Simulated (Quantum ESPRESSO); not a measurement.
# Al(100) under a row of overlayers, part 4 of 8

Wanted: work-function changes of Al(100) along a row of adsorbates.

Quantum ESPRESSO 7.5; plane-wave DFT, PBE, GBRV ultrasoft pseudopotentials.

So far. Step 4 (Projected density of states, clean face): The atomic orbitals miss 1.5 % of the occupied states; for empty states the projections can miss much more. Step 5 (Relaxing the ions, H overlayer):  On the free atoms the largest force ends at 0.025 eV/Å.

## (6) Ground state, H overlayer

Contents of H.esm.in:

```
&control
  prefix = 'H.esm'
  outdir = './out'
  pseudo_dir = './pseudo'
  calculation = 'scf'
  tprnfor = .true.
/
&system
  ibrav = 0
  nat = 6
  ntyp = 2
  ecutwfc = 40
  ecutrho = 200
  occupations = 'smearing'
  smearing = 'mv'
  degauss = 0.02
  assume_isolated = 'esm'
  esm_bc = 'bc1'
/
&electrons
  conv_thr = 1e-07
  mixing_beta = 0.4
  electron_maxstep = 120
  mixing_mode = 'local-TF'
/
ATOMIC_SPECIES
  Al  26.9815  al_pbe_v1.uspp.F.UPF
  H   1.0080  h_pbe_v1.4.uspp.F.UPF
CELL_PARAMETERS angstrom
  2.86378246380552 0.00000000000000 0.00000000000000
  0.00000000000000 2.86378246380552 0.00000000000000
  0.00000000000000 0.00000000000000 27.10000000000000
ATOMIC_POSITIONS crystal
  Al  0.000000000000 0.000000000000 -0.162803880600
  Al  0.500000000000 0.500000000000 -0.088080633300
  Al  0.000000000000 0.000000000000 -0.013357386100
  Al  0.500000000000 0.500000000000 0.060204509300
  Al  0.000000000000 0.000000000000 0.136093873400
  H   0.500000000000 0.500000000000 0.162803880600
K_POINTS automatic
  8 8 1 0 0 0
```

On the command line:

```
> OMP_NUM_THREADS=1 mpirun -n 2 pw.x -nk 2 -in H.esm.in > H.esm.out
```

The log of the run:

```text
[banner, memory and clock lines left out]
Program PWSCF v.7.5 starts
[citation notice left out]

[...]
Message from routine setup:
[...]
bravais-lattice index     =            0
     lattice parameter (alat)  =       5.4118  a.u.
     unit-cell volume          =    1499.8435 (a.u.)^3
     number of atoms/cell      =            6
     number of atomic types    =            2
     number of electrons       =        16.00
     number of Kohn-Sham states=           12
     kinetic-energy cutoff     =      40.0000  Ry
     charge density cutoff     =     200.0000  Ry
     scf convergence threshold =      1.0E-07
     mixing beta               =       0.4000
     number of iterations used =            8  local-TF  mixing
     Exchange-correlation=  SLA  PW   PBX  PBC
                           (   1   4   3   4   0   0   0)

     Effective Screening Medium Method
     Boundary Conditions: Vacuum-Slab-Vacuum
     total charge in unit cell        =   0.0000
     grid points for fit at edges     =        4

[...]
PseudoPot. # 1 for Al read from file:
     ./pseudo/al_pbe_v1.uspp.F.UPF
     Pseudo is Ultrasoft + core correction, Zval =  3.0
     Generated by new atomic code, or converted to UPF format
     Using radial grid of  893 points,  3 beta functions with:
                l(1) =   0
                l(2) =   1
                l(3) =   2
     Q(r) pseudized with  8 coefficients,  rinner =    0.900   0.900   0.900
                                                       0.900   0.900

     PseudoPot. # 2 for H  read from file:
     ./pseudo/h_pbe_v1.4.uspp.F.UPF
     Pseudo is Ultrasoft, Zval =  1.0
     Generated by new atomic code, or converted to UPF format
     Using radial grid of  615 points,  2 beta functions with:
                l(1) =   0
                l(2) =   0
     Q(r) pseudized with  8 coefficients,  rinner =    0.700

     atomic species   valence    mass     pseudopotential
     Al                3.00    26.98150     Al( 1.00)
     H                 1.00     1.00800     H ( 1.00)

      8 Sym. Ops. (no inversion) found

[...]
number of k points=    15  Marzari-Vanderbilt smearing, width (Ry)=  0.0200
[...]
Dense  grid:    71623 G-vectors     FFT dimensions: (  25,  25, 240)

     Smooth grid:    51267 G-vectors     FFT dimensions: (  24,  24, 216)

     Initial potential from superposition of free atoms

     starting charge      15.9877, renormalised to      16.0000

     negative rho (up, down):  2.241E-04 0.000E+00
     Starting wfcs are   21 randomized atomic wfcs

     per-process dynamical memory:    53.1 Mb

     Self-consistent Calculation

     iteration #  1     ecut=    40.00 Ry     beta= 0.40
     Davidson diagonalization with overlap
     ethr =  1.00E-02,  avg # of iterations =  3.7

     negative rho (up, down):  1.467E-05 0.000E+00

     total energy              =     -34.45160235 Ry
     estimated scf accuracy    <       0.18388249 Ry

     iteration #  2     ecut=    40.00 Ry     beta= 0.40
[...]
negative rho (up, down):  1.264E-06 0.000E+00

[...]
total energy              =     -34.59291475 Ry
     estimated scf accuracy    <       0.18140569 Ry

     iteration #  3     ecut=    40.00 Ry     beta= 0.40
[...]
negative rho (up, down):  1.104E-08 0.000E+00

[...]
total energy              =     -34.57490312 Ry
     estimated scf accuracy    <       0.14316904 Ry

     iteration #  4     ecut=    40.00 Ry     beta= 0.40
[...]
negative rho (up, down):  4.083E-05 0.000E+00

[...]
total energy              =     -34.57898626 Ry
     estimated scf accuracy    <       0.03019808 Ry

     iteration #  5     ecut=    40.00 Ry     beta= 0.40
[...]
total energy              =     -34.59201353 Ry
     estimated scf accuracy    <       0.00738641 Ry

     iteration #  6     ecut=    40.00 Ry     beta= 0.40
[...]
total energy              =     -34.59817740 Ry
     estimated scf accuracy    <       0.00731817 Ry

[...]
iteration # 26     ecut=    40.00 Ry     beta= 0.40
[...]
negative rho (up, down):  3.161E-04 0.000E+00

[...]
total energy              =     -34.59653105 Ry
     estimated scf accuracy    <       0.00000027 Ry

     iteration # 27     ecut=    40.00 Ry     beta= 0.40
[...]
negative rho (up, down):  2.866E-04 0.000E+00

[...]
total energy              =     -34.59652915 Ry
     estimated scf accuracy    <       0.00000011 Ry

     iteration # 28     ecut=    40.00 Ry     beta= 0.40
[...]
negative rho (up, down):  2.960E-04 0.000E+00

[...]
total energy              =     -34.59653129 Ry
     estimated scf accuracy    <       0.00000015 Ry

     iteration # 29     ecut=    40.00 Ry     beta= 0.40
[...]
negative rho (up, down):  2.857E-04 0.000E+00

[...]
End of self-consistent calculation

          k = 0.0000 0.0000 0.0000 (  6479 PWs)   bands (ev):

   -15.0310 -14.3241 -13.0772 -11.1787  -8.8589  -6.6430  -3.3428  -1.3098
    -0.4253   0.1826   0.3999   1.6901

          k = 0.0000 0.1250 0.0000 (  6455 PWs)   bands (ev):

   -14.7509 -14.0464 -12.8022 -10.9073  -8.5937  -6.3815  -3.0890  -1.7826
    -1.2564  -0.8525  -0.2100   0.0662

[...]
the Fermi energy is    -4.0790 ev

!    total energy              =     -34.59653180 Ry
     estimated scf accuracy    <       0.00000004 Ry
     smearing contrib. (-TS)   =      -0.00159042 Ry
     internal energy E=F+TS    =     -34.59494138 Ry

     The total energy is F=E-TS. E is the sum of the following terms:
     one-electron contribution =     747.83283975 Ry
     hartree contribution      =    -372.96664453 Ry
     xc contribution           =     -21.95905843 Ry
     ewald contribution        =    -387.50207817 Ry

     convergence has been achieved in  29 iterations

     negative rho (up, down):  2.857E-04 0.000E+00

     Forces acting on atoms (cartesian axes, Ry/au):

     atom    1 type  1   force =     0.00000000    0.00000000   -0.00212518
     atom    2 type  1   force =     0.00000000    0.00000000    0.00564364
     atom    3 type  1   force =     0.00000000    0.00000000   -0.00415382
     atom    4 type  1   force =     0.00000000    0.00000000    0.00056773
     atom    5 type  1   force =     0.00000000    0.00000000   -0.00089376
     atom    6 type  2   force =     0.00000000    0.00000000    0.00101181

     Total force =     0.007468     Total SCF correction =     0.000328

[...]
```

The job ended after 37 s (2 MPI ranks of Intel Xeon Platinum 8375C at 2.90GHz (Ice Lake), shared host; peak memory 0.26 GiB; 74 s of CPU time).

Numbers from this step:

```
free energy                                                    : -470.7098 eV
Fermi energy                                                   : -4.079 eV
vacuum line at the lower end of the cell, over the Fermi level : 4.248 eV
vacuum line at the upper end of the cell, over the Fermi level : 3.910 eV
```

The potential energy, planar mean oscillates, so the rows of the table below give means over windows of 2.03 Å about each position, cut where the curve ends. Its maxima inside the range that stand out by 2 % of the span (Å: eV): -3.4: -2.00, -1.4: -1.93, 0.7: -2.23, 2.7: -1.75. Its minima: -4.4: -11.8, -2.4: -12.0, -0.3: -12.0, 1.6: -12.0, 3.7: -12.4.

Electrostatic potential energy of an electron; zero at the Fermi level. Potential energy, planar mean against z; means over each step:

```csv
z (Å),"potential energy, planar mean (eV)"
-12.54,4.25
-10.51,4.25
-8.48,4.24
-6.45,3.53
-4.42,-6.31
-2.39,-6.72
-0.36,-6.74
1.67,-6.73
3.70,-7.27
5.73,3.04
7.76,3.91
9.79,3.91
11.82,3.91
```

The covered face stands at 3.91 eV against 4.20 eV when clean.

Inside the slab this potential holds the local part of the pseudopotentials, which can be repulsive at the nuclei; only its value in the vacuum has a meaning of its own.

## (7) Projected density of states, H overlayer

Contents of H.pdos.in:

```
&projwfc
  prefix = 'H.esm'
  outdir = './out'
  filpdos = 'H.pdos'
  Emin = -12.079
  Emax = -0.079
  DeltaE = 0.1
  ngauss = 0
  degauss = 0.01
/
```

On the command line:

```
> OMP_NUM_THREADS=1 mpirun -n 2 projwfc.x -in H.pdos.in > H.pdos.out
```

The log of the run:

```text
[banner, memory and clock lines left out]
Program PROJWFC v.7.5 starts

          URL

     ./out/H.esm.save/

     IMPORTANT: XC functional enforced from input :
     Exchange-correlation= PBE
                           (   1   4   3   4   0   0   0)
     Any further DFT definition will be discarded
     Please, verify this is what you really want

     negative rho (up, down):  2.857E-04 0.000E+00

     Gaussian broadening (read from input): ngauss,degauss=   0    0.010000

     Calling projwave ....

  Problem Sizes
  natomwfc =           21
  nbnd     =           12
  nkstot   =           15
  npwx     =         3298
  nkb      =           47

     Atomic states used for projection
     (read from pseudopotential files):

     state #   1: atom   1 (Al ), wfc  1 (l=0 m= 1)
     state #   2: atom   1 (Al ), wfc  2 (l=1 m= 1)
     state #   3: atom   1 (Al ), wfc  2 (l=1 m= 2)
     state #   4: atom   1 (Al ), wfc  2 (l=1 m= 3)
     state #   5: atom   2 (Al ), wfc  1 (l=0 m= 1)
     state #   6: atom   2 (Al ), wfc  2 (l=1 m= 1)
     state #   7: atom   2 (Al ), wfc  2 (l=1 m= 2)
     state #   8: atom   2 (Al ), wfc  2 (l=1 m= 3)
     state #   9: atom   3 (Al ), wfc  1 (l=0 m= 1)
     state #  10: atom   3 (Al ), wfc  2 (l=1 m= 1)
     state #  11: atom   3 (Al ), wfc  2 (l=1 m= 2)
     state #  12: atom   3 (Al ), wfc  2 (l=1 m= 3)
     state #  13: atom   4 (Al ), wfc  1 (l=0 m= 1)
     state #  14: atom   4 (Al ), wfc  2 (l=1 m= 1)
     state #  15: atom   4 (Al ), wfc  2 (l=1 m= 2)
     state #  16: atom   4 (Al ), wfc  2 (l=1 m= 3)
     state #  17: atom   5 (Al ), wfc  1 (l=0 m= 1)
     state #  18: atom   5 (Al ), wfc  2 (l=1 m= 1)
     state #  19: atom   5 (Al ), wfc  2 (l=1 m= 2)
     state #  20: atom   5 (Al ), wfc  2 (l=1 m= 3)
     state #  21: atom   6 (H  ), wfc  1 (l=0 m= 1)

[... projections of each state ...]
Lowdin Charges:

     Atom #   1: total charge =   2.9531, s =  1.0995,
     Atom #   1: total charge =   2.9531, p =  1.8536, pz=  0.5717, px=  0.6410, py=  0.6410,
     Atom #   2: total charge =   2.9571, s =  0.9426,
     Atom #   2: total charge =   2.9571, p =  2.0145, pz=  0.6636, px=  0.6754, py=  0.6754,
     Atom #   3: total charge =   2.9604, s =  0.9132,
     Atom #   3: total charge =   2.9604, p =  2.0472, pz=  0.6849, px=  0.6811, py=  0.6811,
     Atom #   4: total charge =   2.9633, s =  0.9157,
     Atom #   4: total charge =   2.9633, p =  2.0475, pz=  0.6851, px=  0.6812, py=  0.6812,
     Atom #   5: total charge =   2.8286, s =  1.0554,
     Atom #   5: total charge =   2.8286, p =  1.7733, pz=  0.5491, px=  0.6121, py=  0.6121,
     Atom #   6: total charge =   1.0905, s =  1.0905,
     Atom #   6: total charge =   1.0905, p =  0.0000, pz=  0.0000, px=  0.0000, py=  0.0000,
     Spilling Parameter:   0.0154

Note: The following floating-point exceptions are signalling: IEEE_DIVIDE_BY_ZERO IEEE_UNDERFLOW_FLAG IEEE_DENORMAL
Note: The following floating-point exceptions are signalling: IEEE_DIVIDE_BY_ZERO IEEE_UNDERFLOW_FLAG IEEE_DENORMAL
```

Run time: 1.4 s. Hardware: 2 MPI ranks; peak memory 0.09 GiB; 2.5 s of CPU time.

Numbers from this step:

```
spilling of the projection : 0.0154
```

Projected DOS an atom over height of the atomic layer and energy from the Fermi level. Columns are the atomic layers from the bottom up.

Ten even steps from '_' (0.03 states/eV) to '@' (0.82 states/eV), each cell a mean:
```
--::--..==__
%%++++==##__
--::--==::__
@@++==++%%__
++++------__
----++====__
**--------__
++::--::==__
##++++==++..
==----++....
--++----==__
--::::--::..
====**++--..
==::::--::..
--::::--::::
..--::::..__
--------::..
::------::..
----------..
........::__
..::::::--__
::--::..::__
```
Columns: height of the atomic layer (Å) from -4.41 to 4.41 (not evenly spaced); rows upwards: energy from the Fermi level (eV) from -8 to 1.5.

The atomic orbitals miss 1.5 % of the occupied states; for empty states the projections can miss much more.

(Part 4 of 8 ends here.)

[Logs are printed without paths, hosts, clocks, repeated set-up lines and the standing remarks that a program may print on its own settings, such as how far it seeks lower states.]

[Hosts, paths, dates, database ids (printed as entryN), source tags and the programs' standing remarks are cut or masked in the printed files.]

[Maps of the electrostatic potential energy from the unnamed code leave out the sawtooth potential of an applied field or a dipole correction, so their vacuum need not be flat; planar profiles and work functions include it.]
